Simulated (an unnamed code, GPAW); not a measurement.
# Ballistic transport through octane-1,8-dithiol between two Au chains, from relaxation to T(E), part 4 of 4

Wanted: T(E) of octane-1,8-dithiol between two Au chains at a relaxed geometry in two programs, beside the unrelaxed structure.

GPAW 26.7.0 and the unnamed code; unnamed-code plane waves; relaxation of the junction with the lead ends held; PAW set soft_1 (the session's first sound run).

So far. Step 7 (RPBE in the dzp basis: xc = "RPBE"): The conductance, 1.3e-4 G₀, lies 2.0 % above that of the dzp run. Step 8 (The structure as built: geometry = "as built"): The conductance, 4.2e-4 G₀, lies 238 % above that of the dzp run.

## 11. Smearing 0.2, temperature 30: width = 0.2 and temperature = 30

Smearing helps the SCF of a metal converge, but it blurs occupations at band edges near the Fermi level. Temperature enters only through the Fermi window.

This step: GPAW LCAO, PAW setups; Landauer transmission from Green's functions with principal layers (ASE), zero bias (GPAW 26.7.0).

run.py

```python
import json
import numpy as np
from ase import Atoms
from ase.transport.calculators import TransportCalculator
from gpaw import GPAW, FermiDirac
from gpaw.lcao.tools import get_lcao_hamiltonian
from scipy.linalg import eigh

# The junction with lead layers at both ends, along the third cell vector
device = Atoms(
    ['Au', 'Au', 'Au', 'Au', 'Au', 'Au', 'S', 'H', 'C', 'H', 'H', 'C', 'H', 'H', 'C', 'H', 'H', 'C', 'H', 'H', 'C', 'H', 'H', 'C', 'H', 'H', 'C', 'H', 'H', 'C', 'H', 'S', 'Au', 'Au', 'Au', 'Au', 'Au', 'Au'],
    positions=[
        [6.29004, 4.79939, 1.30000],
        [6.29004, 4.79939, 3.90000],
        [6.29004, 4.79939, 6.50000],
        [6.29004, 4.79939, 9.10000],
        [4.62670, 4.86033, 11.04086],
        [5.73998, 5.62740, 13.21265],
        [6.01384, 6.50699, 15.25140],
        [6.74770, 4.42704, 16.26024],
        [5.96591, 5.16151, 16.49528],
        [4.99258, 4.65667, 16.41650],
        [7.12793, 6.29065, 17.92427],
        [6.16148, 5.76279, 17.88999],
        [5.38580, 6.52503, 18.06566],
        [6.88112, 3.94383, 18.82421],
        [6.11164, 4.71297, 19.00718],
        [5.14096, 4.18924, 18.97444],
        [7.29028, 5.83830, 20.43053],
        [6.31742, 5.31774, 20.40143],
        [5.55256, 6.09392, 20.57671],
        [7.02592, 3.51137, 21.35801],
        [6.26102, 4.28751, 21.53329],
        [5.28820, 3.76687, 21.50427],
        [7.43696, 5.41743, 22.95947],
        [6.46693, 4.89244, 22.92744],
        [5.69663, 5.66067, 23.11095],
        [7.19629, 3.08167, 23.86862],
        [6.41937, 3.84260, 24.04473],
        [5.45385, 3.31301, 24.01106],
        [7.58617, 4.95254, 25.51691],
        [6.61460, 4.44416, 25.43947],
        [5.83047, 5.17574, 25.67557],
        [6.57312, 3.09859, 26.68338],
        [6.84407, 3.97819, 28.72296],
        [7.95455, 4.75343, 30.89335],
        [6.29004, 4.79939, 32.83377],
        [6.29004, 4.79939, 35.43377],
        [6.29004, 4.79939, 38.03377],
        [6.29004, 4.79939, 40.63377]],
    cell=[[12.58008, 0.0, 0.0], [0.0, 9.59878, 0.0], [0.0, 0.0, 41.93377]],
    pbc=True)

# One principal layer of the lead: the first 3 atoms of the device
lead = Atoms(
    ['Au', 'Au', 'Au'],
    positions=[
        [6.29004, 4.79939, 1.30000],
        [6.29004, 4.79939, 3.90000],
        [6.29004, 4.79939, 6.50000]],
    cell=[[12.58008, 0.0, 0.0], [0.0, 9.59878, 0.0], [0.0, 0.0, 7.8]],
    pbc=True)

settings = dict(mode='lcao', basis='dzp', xc='PBE', h=0.2,
                occupations=FermiDirac(0.2), maxiter=250,
                mixer=dict(beta=0.1, nmaxold=8, weight=100.0),
                convergence=dict(density=0.0001))
energies = np.arange(-2, 2 + 1e-9, 0.025)
eta = 0.0001
n1, n2 = 1, 1
# k and -k transmit alike, so half of the mesh across the current serves
mesh = [(i, j) for i in range(n1) for j in range(n2) if (i, j) <= (-i % n1, -j % n2)]
weights = np.array([1 if (i, j) == (-i % n1, -j % n2) else 2 for i, j in mesh]) / (n1 * n2)

# [... helper functions left out ...]
fermi_lead = ground_state(lead, (1, 1, 15), 'lead.txt')
fermi_device = ground_state(device, (1, 1, 2), 'device.txt')
# [... loop over the mesh left out, but for ...]
        # Shift the lead onto the potential of the device's first layer
        shift = ((H[:, 0, 0] - H0[:, 0, 0]) / S0[0, 0]).real.mean()
# [...]
kT = 8.617333e-5 * 30
bias = [0.1, 0.2, 0.5, 1.0, 1.5, 2.0]
# [... integrals and printing left out ...]
```

Started as:

```
$ OMP_NUM_THREADS=1 OPENBLAS_NUM_THREADS=1 python run.py
```

The program printed:

```text
basis functions: device 390, principal layer 45
Fermi level: lead -4.8986 eV, device -4.2867 eV; lead shifted by -0.0183 eV
largest coupling past the next layer 2.45e-07 eV, largest misfit of the first layer 0.048 eV
  E-E_F (eV)   T (one spin)  [channel counts left out]
    -2.000    1.1704e-03
    -1.975    7.0463e-04
    -1.950    4.7905e-04
    -1.925    3.7340e-04
    -1.900    3.4071e-04
    -1.875    3.7464e-04
    -1.850    5.2199e-04
    -1.825    1.0414e-03
    -1.800    3.9079e-03
    -1.775    2.7127e-03
    -1.750    1.1155e-03
    -1.725    3.0199e-03
    -1.700    1.4031e-02
    -1.675    1.0227e-01
    -1.650    2.9113e-01
    -1.625    6.8172e-02
[...]
1.825    5.4466e-06
     1.850    5.4956e-06
     1.875    5.5560e-06
     1.900    5.6285e-06
     1.925    5.7138e-06
     1.950    5.8128e-06
     1.975    5.9267e-06
     2.000    6.0565e-06
conductance at 30 K: 0.00011901 G0 a cell; thermopower 1.319 uV/K
current from the zero-bias T(E) at 0.1 V: 0.00091817 uA
current from the zero-bias T(E) at 0.2 V: 0.0018103 uA
current from the zero-bias T(E) at 0.5 V: 0.0036256 uA
current from the zero-bias T(E) at 1.0 V: 0.0054949 uA
current from the zero-bias T(E) at 1.5 V: 0.0073847 uA
current from the zero-bias T(E) at 2.0 V: 0.011434 uA
```

Numbers from this step:

```
conductance                                    : 1.19e-4 G₀
largest coupling past the next principal layer : 2.45e-7 eV
largest misfit of the first principal layer    : 0.04847 eV
shift that aligns the lead                     : -0.01832 eV
transmission at the Fermi level (one spin)     : 1.19e-4
```

One spin. Table of transmission, zone mean by energy, zero at the Fermi level:

energy (eV), log10 transmission, zone mean and a bar from the least value:
```
   -2.000       -2.9 ###############
   -1.800       -2.4 ##################
   -1.650       -0.5 ##############################
   -1.600       -1.9 #####################
   -1.400       -1.3 #########################
   -1.375       -1.0 ###########################
   -1.200       -2.6 #################
   -1.000       -3.5 ###########
   -0.800       -3.9 #########
   -0.600       -4.2 #######
   -0.400       -5.3 
   -0.200       -4.2 #######
    0.000       -3.9 #########
    0.200       -4.1 #######
    0.400       -4.4 ######
    0.600       -4.6 ####
    0.800       -4.8 ###
    1.000       -5.0 ##
    1.200       -5.1 #
    1.400       -5.2 
    1.600       -5.3 
    1.800       -5.3 
    2.000       -5.2
```

Not self-consistent under bias; the bias window is split evenly. Current through one cell, from the zero-bias transmission against bias:

```tsv
bias (V)	current through one cell, from the zero-bias transmission (nA)
0.100	0.918
0.200	1.81
0.500	3.63
1.000	5.49
1.500	7.38
2.000	11.4
```

The transmission of the three most open eigenchannels by energy, zero at the Fermi level:

```tsv
energy (eV)	channel 1	channel 2	channel 3
-2.000	0.00117	1.6e-9	1.2e-9
-1.900	3.4e-4	1.4e-8	2.1e-9
-1.800	0.00391	4.5e-7	6.6e-10
-1.700	0.0140	2.2e-7	6.1e-12
-1.600	0.0131	2.2e-7	5.2e-11
-1.500	0.00148	2.1e-7	1.1e-10
-1.400	0.0488	6.0e-6	5.8e-10
-1.300	0.0116	1.3e-6	1.0e-9
-1.200	0.00250	1.1e-7	7.4e-10
-1.100	8.6e-4	1.8e-8	6.6e-10
-1.000	3.3e-4	6.0e-10	6.3e-11
-0.900	2.0e-4	1.4e-10	7.6e-11
-0.800	1.4e-4	2.6e-10	1.8e-11
-0.700	9.5e-5	4.7e-10	5.3e-12
-0.600	6.8e-5	1.0e-9	4.7e-12
-0.500	4.1e-5	3.4e-9	7.4e-12
-0.400	5.5e-6	4.5e-11	5.4e-12
-0.300	2.3e-4	0	0
-0.200	6.3e-5	0	0
-0.100	1.3e-4	0	0
0.000	1.2e-4	0	0
0.100	9.5e-5	0	0
0.200	7.2e-5	0	0
0.300	5.4e-5	0	0
0.400	4.0e-5	0	0
0.500	3.1e-5	0	0
0.600	2.4e-5	0	0
```

With these changes, and at 30 K in place of 300 K, the conductance is 1.2e-4 G₀ against 1.3e-4 in the dzp run; T at the Fermi level, which temperature doesn't enter, is 1.2e-4 against 1.4e-4.

## 12. Outcome

- conductance: 1.3e-4 G₀
- transmission at the Fermi level, mean of the spins: 1.4e-4

In the dzp basis the junction conducts 1.3e-4 G₀ at 300 K, with T = 1.4e-4 a spin at the Fermi level; no smaller basis tried comes within 10 % of that conductance. Relaxation moved atoms by up to 2.6 Å and took the conductance from 4.2e-4 to 1.3e-4 G₀, as a ratio about as much as the step from dzp to the minimal basis. Plane waves (PBE) give T = 1.7e-4 there. The junction is in the tunnelling regime at the Fermi level. Measured against the first run (pw-pbe), the nearest curve is that of dzp-RPBE (r.m.s. 0.047) and the farthest that of asbuilt (0.10). Wall time: 14678 s (pw-pbe), on a shared host; the plane-wave run used 4 threads. Moves of this size go well beyond a change of bond lengths: the free chain atoms or the scatterer took up a new arrangement, and the name in the title describes the start. The leads kept an estimated spacing and the cell its length, so the junction may be under some tension or compression. Spin-orbit coupling is left out, which matters for the heavy atoms here. Semilocal functionals put molecular levels too near the Fermi level, so such conductances usually come out too high, and chain electrodes have a sharper density of states than real ones. An evenly spaced straight chain is an idealisation: free chains tend to dimerise, zigzag or, where a band edge lies near the Fermi level, turn magnetic. The currents use the zero-bias T(E) throughout, which holds only while the bias is small against the distance to the nearest feature. Within about eight thermal energies of the Fermi level ln T(E) bends sharply from one computed energy to the next, or the lead's channel count changes, so the thermal averages, above all the thermopower, rest on an interpolation that may be rough.

[Logs are printed without paths, hosts, clocks, repeated set-up lines and the standing remarks that a program may print on its own settings, such as how far it seeks lower states.]

[Hosts, paths, dates, database ids (printed as entryN), source tags and the programs' standing remarks are cut or masked in the printed files.]
